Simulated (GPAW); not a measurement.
# In2STe monolayer: simulated STM images, part 2 of 2

What would a tunnelling microscope show on In2STe monolayer?

GPAW 26.7.0; GPAW, PAW setups; layer in a repeated cell with vacuum, relaxation of atoms and in-plane cell (the session's first sound run).

So far. Step 2 (Relaxation): The relaxation lowered the energy of the cell by 0.227 eV (energies extrapolated to zero smearing; the optimiser's log prints free energies). The largest force left on a free atom is 0.0051 eV/Å.

### Step 3. The slab's potential

With the geometry fixed, the planar mean of the potential gives the vacuum level on each side.

This step: GPAW, PAW setups; slab in vacuum (GPAW 26.7.0).

The cell differs from the one that the last finished run ended in (c 23.038 → 23.354 Å).

File run.py:

```python
import json
import numpy as np
from ase import Atoms
from ase.dft.stm import STM
from gpaw import GPAW, PW

slab = Atoms(
    ['Te', 'In', 'In', 'S'],
    positions=[
        [-0.00000, 2.39367, 9.00000],
        [-0.00000, 0.00000, 10.49765],
        [-0.00000, -0.00000, 13.31321],
        [-0.00000, 2.39367, 14.35413]],
    cell=[[4.14596, 0.0, 0.0], [-2.07298, 3.5905, 0.0], [0.0, 0.0, 23.3541]],
    pbc=[True, True, False])

slab.calc = GPAW(mode=PW(400), xc='PBE', kpts={'size': (9, 9, 1), 'gamma': True},
                 occupations={'name': 'fermi-dirac', 'width': 0.05}, nbands='160%',
                 convergence={'density': 1e-05}, maxiter=200,
                 poissonsolver={'dipolelayer': 'xy'},
                 symmetry={'tolerance': 1e-3}, txt='slab.txt')
result = {}
energy = slab.get_potential_energy()
fermi = slab.calc.get_fermi_level()
v = slab.calc.get_electrostatic_potential().mean((0, 1)) - fermi
n = slab.calc.get_pseudo_density().mean((0, 1))
L = slab.cell[2, 2]
z = np.arange(len(v)) * L / len(v)
low, high = slab.positions[:, 2].min(), slab.positions[:, 2].max()
below, above = np.interp([low - 6.8, high + 6.8], z, v)
slopes = [np.interp(x, z, np.gradient(v, z)) for x in (low - 6.8, high + 6.8)]
eps = np.array([[slab.calc.get_eigenvalues(k, s) for k in range(len(slab.calc.get_ibz_k_points()))]
                for s in range(slab.calc.get_number_of_spins())]) - fermi
top, bottom = eps[eps < 0].max(), eps[eps > 0].min()
dipole = slab.get_dipole_moment()[2]
print(f'energy {energy:.4f} eV, Fermi level {fermi:.4f} eV, dipole {dipole:.5f} e A')
print(f'potential 6.8 A off the faces, from the Fermi level: lower {below:.4f} eV, upper {above:.4f} eV')
print(f'slope of the potential there: lower {slopes[0]:.5f}, upper {slopes[1]:.5f} eV/A')
print(f'nearest levels on the mesh: {top:.4f} and {bottom:.4f} eV')
print('magnetic moment', round(slab.get_magnetic_moment(), 3))
result.update(energy=energy, fermi=fermi, dipole=dipole, below=below, above=above, slopes=slopes, edges=[top, bottom],
              z=z.tolist(), v=v.tolist(), n=n.tolist(), positions=slab.positions.tolist(),
              forces=slab.get_forces(apply_constraint=False).tolist(), moments=slab.get_magnetic_moments().tolist())

# Images need the states of the whole zone, up to time reversal
slab.calc = slab.calc.fixed_density(symmetry={'point_group': False}, txt='states.txt', nbands='250%',
                                    convergence={'bands': 'CBM+1.8'})
stm = STM(slab)
result['stm'] = []
for bias in [-2.0, -1.0, 1.5]:
    height = high + 3.0
    current = stm.get_averaged_current(bias, height)
    x, y, h = stm.scan(bias, current)
    i, f = divmod(height / L * stm.ldos.shape[2], 1)
    I = abs((1 - f) * stm.ldos[:, :, int(i)] + f * stm.ldos[:, :, int(i) + 1])
    print(f'bias {bias} V: mean current at 3.0 A {current:.4e}, corrugation {np.ptp(h):.4f} A')
    result['stm'].append(dict(bias=bias, current=current, h=(h - high).tolist(), I=I.tolist()))
json.dump(result, open('result.json', 'w'))
```

Command:

```sh
OMP_NUM_THREADS=1 OPENBLAS_NUM_THREADS=1 python run.py
```

It took 2.9 min on 1 thread of Arm Neoverse V1, shared host; peak memory 0.56 GiB.

This step gave:

```
dipole along the normal                    : -0.04210 e·Å
levels nearest the Fermi level on the mesh : -0.4684, 0.4300 eV from the Fermi level
upper work function                        : 5.266 eV
lower work function                        : 4.757 eV
corrugation -2                             : 0.6755 Å
corrugation -1                             : 0.6171 Å
corrugation 1.5                            : 0.2965 Å
upper ionisation energy                    : 5.735 eV
```

The electrostatic potential energy of an electron (without an applied field's), less the Fermi level, planar mean oscillates, so the rows of the table below give means over windows of 1 Å about each position, cut where the curve ends. Its maxima inside the range that stand out by 2 % of the span (Å: eV): 9.8: -5.56, 11.9: 2.38, 13.8: -8.88. Its minima: 9.0: -14.2, 10.5: -11.8, 13.3: -12.1, 14.3: -11.7.

Table of electrostatic potential energy of an electron (without an applied field's), less the Fermi level, planar mean by z; means over each step:

```
z (Å)  electrostatic potential energy of an electron (without an applied field's), less the Fermi level, planar mean (eV)
    0                                                                                                                4.85
    1                                                                                                                4.76
    2                                                                                                                4.76
    3                                                                                                                4.76
    4                                                                                                                4.76
    5                                                                                                                4.76
    6                                                                                                                4.74
    7                                                                                                                4.51
    8                                                                                                               0.951
    9                                                                                                               -11.2
   10                                                                                                               -7.96
   11                                                                                                               -4.98
   12                                                                                                                1.69
   13                                                                                                               -7.45
   14                                                                                                               -10.2
   15                                                                                                              -0.517
   16                                                                                                                4.94
   17                                                                                                                5.25
   18                                                                                                                5.27
   19                                                                                                                5.27
   20                                                                                                                5.27
   21                                                                                                                5.27
   22                                                                                                                5.27
   23                                                                                                                5.23
```

The pseudo valence density, planar mean oscillates, so the rows of the table below give means over windows of 1 Å about each position, cut where the curve ends. Its maxima inside the range that stand out by 2 % of the span (Å: e/Å³): 8.4: 0.221, 10.4: 0.877, 13.4: 0.942. Its minima: 9.1: 0.112, 11.9: 0.0726.

Table of pseudo valence density, planar mean by z; means over each step:

```
z (Å)  pseudo valence density, planar mean (e/Å³)
    5                                      4.4e-5
    6                                      6.8e-4
    7                                      0.0113
    8                                       0.119
    9                                       0.180
   10                                       0.523
   11                                       0.409
   12                                      0.0909
   13                                       0.558
   14                                       0.467
   15                                       0.176
   16                                      0.0175
   17                                      8.4e-4
   18                                      4.3e-5
```

Tip height over the top atom over a1 and a2. Sample bias -2 V, constant current at the mean current 3.0 Å over the top atom.

Ten even steps from '_' (2.61 Å) to '@' (3.29 Å):
```
____..--==++****########****++==--..____
__..--==++**####%%%%%%####**++==--..____
..--==++**##%%%%%%%%%%%%##**++==--......
--==++**##%%@@@@@@@@@@%%##**++==--......
==++**##%%@@@@@@@@@@@@%%##**++==::....::
==**##%%@@@@@@@@@@@@@@%%##**==--::::::--
++**##%%@@@@@@@@@@@@%%##**++==--::::--==
**##%%%%@@@@@@@@@@%%%%##**==--::::::--==
**##%%%%@@@@@@@@%%%%##**++==::....::==++
**##%%%%@@@@@@%%%%##**++==--......--==++
**####%%%%%%%%####**++==--::....::--==++
****##########****++==--::..__..::--==++
++************++====--::..____..::--====
==++++++++++====--::....______....::--==
============----::................::----
----------::::::::....::::::....::::::::
............::::::::--------::::::::....
______......::----==========----::......
______....::--====++++++++====--::....__
______..--====++**********++====--..____
```
Columns: a1 from 0 to 0.95; rows upwards: a2 from 0 to 0.95.

Local density of states summed over the bias window over a1 and a2. Sample bias -2 V, constant height 3.0 Å over the top atom.

Ten even steps from '0' (1.70 × 1e-5 arbitrary) to '9' (8.81 × 1e-5 arbitrary):
```
00011234444443211000
00112345666543211000
01124567777654211000
11245678887654211000
12356789987653210000
23467899987643210001
24578999987542110011
34678999876432100012
34678888764321100112
34677777643211000112
34566665432110000112
34455544321100000112
23344332211000000112
22222221110000000111
11111111000000000011
11111000000000000000
00000000011111100000
00000001111111110000
00000011222222110000
00001122333332211000
```
Columns: a1 from 0 to 0.95; rows upwards: a2 from 0 to 0.95.

Tip height over the top atom over a1 and a2. Sample bias -1 V, constant current at the mean current 3.0 Å over the top atom.

Ten even steps from '_' (2.66 Å) to '@' (3.28 Å):
```
____..--==++****########****++==--..____
__..--==++**##############**++==--..____
..--==++**##%%%%%%%%%%%%##**++==--......
::==++**##%%%%@@@@@@%%%%##**++==::......
--++**##%%@@@@@@@@@@@@%%##**++--::....::
==**##%%%%@@@@@@@@@@%%%%##**==--::..::--
++**##%%@@@@@@@@@@@@%%##**++==::::::::==
++####%%@@@@@@@@@@%%####++==--::..::--==
**####%%@@@@@@@@%%####**==--::....::--==
**####%%%%@@%%%%####**++--::......::--++
**####%%%%%%%%####**++==::..____..::==++
++**##########**++==--::..______..::--==
++************++==--::..________..::--==
==++++++++++====--::..__________..::--==
--========----::::....________....::::--
::------::::::::..................::::::
..............::::::::::::::::::::......
______......::::------==------::::......
______....::--======++++======--::....__
______..::--==++++******++++==--::..____
```
Columns: a1 from 0 to 0.95; rows upwards: a2 from 0 to 0.95.

Local density of states summed over the bias window over a1 and a2. Sample bias -1 V, constant height 3.0 Å over the top atom.

Ten even steps from '0' (1.49 × 1e-5 arbitrary) to '9' (6.27 × 1e-5 arbitrary):
```
00011234444443211000
00112345666543211000
01124567777654211000
11245678887654211000
12356789987653210000
23467899987643210001
24578999987542110011
34678999876432100012
34678888764321000012
34677777643210000012
34566665432100000012
34455544321000000012
23344332210000000012
22222221100000000011
11111111000000000011
11111000000000000000
00000000000000000000
00000001111111110000
00000011222222110000
00001122333332211000
```
Columns: a1 from 0 to 0.95; rows upwards: a2 from 0 to 0.95.

Tip height over the top atom over a1 and a2. Sample bias 1.5 V, constant current at the mean current 3.0 Å over the top atom.

Values in Å, 12 rows by 16 columns, each cell a mean:
```
2.87 2.89 2.92 2.96 3.01 3.05 3.07 3.08 3.08 3.06 3.04 3.00 2.94 2.91 2.88 2.87
2.90 2.93 2.98 3.03 3.07 3.10 3.12 3.12 3.11 3.08 3.05 3.00 2.94 2.91 2.89 2.89
2.94 2.99 3.04 3.08 3.12 3.14 3.14 3.14 3.12 3.09 3.05 3.00 2.94 2.91 2.90 2.91
3.00 3.05 3.09 3.12 3.14 3.15 3.15 3.14 3.11 3.08 3.03 2.98 2.94 2.92 2.92 2.95
3.04 3.08 3.11 3.13 3.15 3.15 3.14 3.12 3.09 3.05 3.00 2.96 2.93 2.93 2.95 2.98
3.05 3.08 3.11 3.12 3.13 3.12 3.11 3.09 3.05 3.01 2.97 2.94 2.93 2.94 2.96 3.00
3.04 3.06 3.08 3.09 3.08 3.08 3.06 3.03 2.99 2.96 2.93 2.92 2.93 2.94 2.97 3.00
3.01 3.02 3.03 3.03 3.03 3.02 3.00 2.97 2.95 2.93 2.92 2.92 2.93 2.94 2.96 2.98
2.96 2.96 2.97 2.96 2.96 2.95 2.95 2.94 2.93 2.92 2.92 2.92 2.93 2.93 2.94 2.95
2.91 2.91 2.91 2.91 2.92 2.92 2.93 2.93 2.94 2.94 2.94 2.94 2.93 2.92 2.92 2.91
2.88 2.88 2.88 2.90 2.91 2.93 2.95 2.97 2.98 2.98 2.97 2.96 2.94 2.92 2.90 2.89
2.86 2.87 2.88 2.91 2.94 2.97 3.01 3.03 3.03 3.03 3.01 2.98 2.94 2.91 2.89 2.87
```
Columns: a1 from 0 to 0.95; rows upwards: a2 from 0 to 0.95.

Local density of states summed over the bias window over a1 and a2. Sample bias 1.5 V, constant height 3.0 Å over the top atom.

Ten even steps from '_' (2.99 × 1e-5 arbitrary) to '@' (5.77 × 1e-5 arbitrary):
```
______..::--==++++****++++==--::..______
____..::--==++**######**++==--::..______
__..::--==**####%%%%####**==--::..______
..::--==**##%%%%@@%%%%##**==--::....__..
::--==**##%%@@@@@@@@%%##**==--::........
--==++##%%@@@@@@@@@@%%##++==--::......::
==++**##%%@@@@@@@@%%##**++==::::....::::
==++##%%@@@@@@@@@@%%##++==--::::..::::--
++**##%%%%@@@@%%%%##**++--::::::::::::--
++**####%%%%%%####**++==--::::..::::--==
++++**########**++++==--::::....::::--==
==++++******++++==----::::......::::----
================--::::::........::::::--
--------------::::::::..........::::::::
::::::::::::::::::::............::::::::
..................::::::::::::::........
________........::::::::::::::::........
__________....::::::------::::::....____
________....::::----====----::::....____
________..::--====++++++====--::..______
```
Columns: a1 from 0 to 0.95; rows upwards: a2 from 0 to 0.95.

The layer is gapped, so the Fermi level lies somewhere inside the gap, set by smearing and numerics, and these work functions are no property of the material; the band edges below the vacuum level are. The potential is flat to 2.3e-5 eV/Å where it is read, so the vacuum is wide enough.

### Step 4. A changed run

One more run, with changed settings.

File run.py:

```python
import json
import numpy as np
from ase import Atoms
from gpaw import GPAW, PW

slab = Atoms(
    ['Te', 'In', 'In', 'S'],
    positions=[
        [-0.00000, 2.39367, 9.00000],
        [-0.00000, 0.00000, 10.49765],
        [-0.00000, -0.00000, 13.31321],
        [-0.00000, 2.39367, 14.35413]],
    cell=[[4.14596, 0.0, 0.0], [-2.07298, 3.5905, 0.0], [0.0, 0.0, 23.3541]],
    pbc=[True, True, False])

slab.calc = GPAW(mode=PW(400), xc='PBE', kpts={'size': (9, 9, 1), 'gamma': True},
                 occupations={'name': 'fermi-dirac', 'width': 0.05}, nbands='160%',
                 convergence={'density': 1e-05}, maxiter=50,
                 poissonsolver={'dipolelayer': 'xy'},
                 symmetry={'tolerance': 1e-3}, txt='slab.txt')
result = {}
energy = slab.get_potential_energy()
fermi = slab.calc.get_fermi_level()
v = slab.calc.get_electrostatic_potential().mean((0, 1)) - fermi
n = slab.calc.get_pseudo_density().mean((0, 1))
L = slab.cell[2, 2]
z = np.arange(len(v)) * L / len(v)
low, high = slab.positions[:, 2].min(), slab.positions[:, 2].max()
below, above = np.interp([low - 1.0, high + 1.0], z, v)
slopes = [np.interp(x, z, np.gradient(v, z)) for x in (low - 1.0, high + 1.0)]
eps = np.array([[slab.calc.get_eigenvalues(k, s) for k in range(len(slab.calc.get_ibz_k_points()))]
                for s in range(slab.calc.get_number_of_spins())]) - fermi
top, bottom = eps[eps < 0].max(), eps[eps > 0].min()
dipole = slab.get_dipole_moment()[2]
print(f'energy {energy:.4f} eV, Fermi level {fermi:.4f} eV, dipole {dipole:.5f} e A')
print(f'potential 1.0 A off the faces, from the Fermi level: lower {below:.4f} eV, upper {above:.4f} eV')
print(f'slope of the potential there: lower {slopes[0]:.5f}, upper {slopes[1]:.5f} eV/A')
print(f'nearest levels on the mesh: {top:.4f} and {bottom:.4f} eV')
print('magnetic moment', round(slab.get_magnetic_moment(), 3))
result.update(energy=energy, fermi=fermi, dipole=dipole, below=below, above=above, slopes=slopes, edges=[top, bottom],
              z=z.tolist(), v=v.tolist(), n=n.tolist(), positions=slab.positions.tolist(),
              forces=slab.get_forces(apply_constraint=False).tolist(), moments=slab.get_magnetic_moments().tolist())
json.dump(result, open('result.json', 'w'))
```

Elapsed: 43 s, on 1 thread; peak memory 0.25 GiB.

The run finished. A setting was moved off its sound value on purpose, so it serves as a test and not as the result.

The fault put into the input: the potential probed 1 A off the face (probe = 1.0).

### Step 5. Results

| Quantity | Value |
| --- | --- |
| work function, upper and lower face (Fermi level placed in the gap by the smearing) | 5.266 and 4.757 eV |
| ionisation energy from the upper face (highest filled level on the mesh) | 5.73 eV |
| electron affinity from the upper face (lowest empty Kohn-Sham level on the mesh) | 4.84 eV |
| dipole along the normal | -0.0421 e Å |
| corrugation at -2 V | 0.675 Å |
| corrugation at -1 V | 0.617 Å |
| corrugation at 1.5 V | 0.296 Å |

**Reading.** The corrugation at constant current is largest at -2 V, where the tip height varies by 0.68 Å over the cell. Negative sample bias images filled states, positive bias empty ones. The two faces differ by 0.51 eV, the step that the slab's dipole makes (e p/(ε0 A) gives 0.51 eV), so the dipole layer is needed. The levels nearest the Fermi level on the mesh lie 0.898 eV apart, so the slab is gapped there: the smearing puts the Fermi level inside the gap, and from either face the ionisation energy is the work function plus 0.47 eV. Both are Kohn-Sham levels on the mesh, and semilocal gaps are too small, so the affinity tends to come out too large and the ionisation energy too small. The images are of Tersoff-Hamann type: an s-wave tip, no tip-sample forces, heights closer than in a microscope. With elements this heavy, spin-orbit coupling can move band edges by tenths of an eV. The relaxation of atoms and cell ran in a fully periodic cell without the dipole layer, so the atoms of this polar layer felt a small spurious field. Biases count from a Fermi level whose place in the gap is arbitrary, so only their reach past the band edges has a meaning. The layer's cell and atoms come from the relaxation; spin-orbit coupling and temperature are left out.

[Logs are printed without paths, hosts, clocks, repeated set-up lines and the standing remarks that a program may print on its own settings, such as how far it seeks lower states.]

[Hosts, paths, dates, database ids (printed as entryN), source tags and the programs' standing remarks are cut or masked in the printed files.]
